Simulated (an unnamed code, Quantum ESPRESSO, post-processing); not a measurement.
# Calculated records

**1 layers of Mo in Al(111), on the host's sites: ballistic transmission**

The cell holds 21 atoms: 20 Al and 1 Mo. Cell: a = 2.857 Å, b = 2.857 Å, c = 48.882 Å, α = 90.0°, β = 90.0°, γ = 60.0°. It derives from Al. Regions: left lead, 9 atoms (9 Al); channel, 3 atoms (1 Mo and 2 Al); right lead, 9 atoms (9 Al). The structure is stacked along c, and the current runs across the ab planes.

* method: plane-wave DFT, PBE, GBRV ultrasoft pseudopotentials (and 3 further levels or steps)
* program: Quantum ESPRESSO 7.5, the unnamed code and post-processing
* settings of one run: cutoff 40 Ry, smearing, Marzari-Vanderbilt smearing, smearing width 0.01 Ry, SCF threshold 1.00e-7 Ry, gbrv-pbe-1.5 potentials, 10×10×1 k-mesh, mpi ranks 2, pools 2, omp threads 1, 1 layers
* notes: The mean rests on 10 distinct points, the heaviest weighing 0.19, and the mesh was not tested, so even the second digit is unsure. The geometry is as built, not relaxed, and the leads are short.
* conductance from T at the Fermi level, a cell (G₀ = 2e²/h): 0.593 G₀
* conductance per area: 650 S/μm²
* lead channels per spin: 1.14
* the same conductance by the unnamed code: 0.566 G₀

The junction conducts 0.593 G₀ a cell at the Fermi level (PBE, GBRV ultrasoft). At the Fermi level the junction passes 52 % of what the leads offer.

Measured cost of this study's runs, whether or not they are used above (PBE, Al20Mo, 21 atoms), on shared hosts:

| program | run | k-mesh | cutoff | hardware | wall time |
| --- | --- | --- | --- | --- | --- |
| unnamed code | SCF and transmission | 10×10×1 | 420 eV | 2 threads of Arm Neoverse V2 | 16 s |

Each time is that of one step. Some steps read the files of earlier runs, which need not all be listed here.

[Hosts, paths, dates, database ids (printed as entryN), source tags and the programs' standing remarks are cut or masked in the printed files.]

[Maps of the electrostatic potential energy from the unnamed code leave out the sawtooth potential of an applied field or a dipole correction, so their vacuum need not be flat; planar profiles and work functions include it.]
